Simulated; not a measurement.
Entries from a set of simulations; values are calculated unless marked as measured.

### Generalised stacking fault on (111) (glide set) of a GaP-AlP solid solution (72 atoms): support functions against a reference

The cell holds 72 atoms: 18 Al, 36 P and 18 Ga. Cell: a = 6.683 Å, b = 11.576 Å, c = 19.111 Å, α = 90.0°, β = 88.3°, γ = 90.0°. It derives from GaP and AlP. zinc-blende GaP (a = 5.4569 A), cell with z along [111], 1 x 3 x 2 periods; the third cell vector is tilted by 0.083 of 1/2[11-2] and lengthened by 0.2 A, so the cell holds one fault (glide set); displaced by a Gaussian of 0.01 A; 18 of 36 Ga sites given to Al at random (lattice constant by Vegard's rule between GaP and AlP). The structure's axis is c.

| Quantity | Value |
| --- | --- |
| method | Kohn-Sham DFT, PBE, PAW (set soft_2), plane waves (and 2 further levels or steps) |
| program | unnamed code |
| settings of one run | cutoff 420 eV, 2×1×1 k-mesh, Fermi-Dirac occupations, smearing width 0.025 eV |
| cost | 6 runs, 6.3 min in all on 4 threads of Arm Neoverse V1, shared host (the runs of this entry) |
| notes | The geometry was built by rule, was displaced at random and isn’t relaxed at this level: its force components are 0.39 eV/Å r.m.s. The host structure and its lattice constant were typed by rule, without a check against the phase diagram. |
| free energy per atom | -1458.3957 eV/atom |
| density | 3.209 g/cm³ |
| pressure | 2.595 GPa |
| r.m.s. force component | 0.3853 eV/Å |
| spacing of highest filled and lowest empty level | 0.4909 eV |
| wall time of the 4 DFT runs | 6.2 min |

Against plane waves at 420 eV, the forces differ by 0.38 meV/Å (0.097 %) with support functions medium. At 72 atoms the fastest of the runs at a preset level, support functions low, takes roughly 1.8 times the time of plane waves (whose run also made extra analyses, so the like-for-like ratio is larger), in 12 SCF cycles against 9.

[Hosts, paths, dates, database ids (printed as entryN), source tags and the programs' standing remarks are cut or masked in the printed files.]
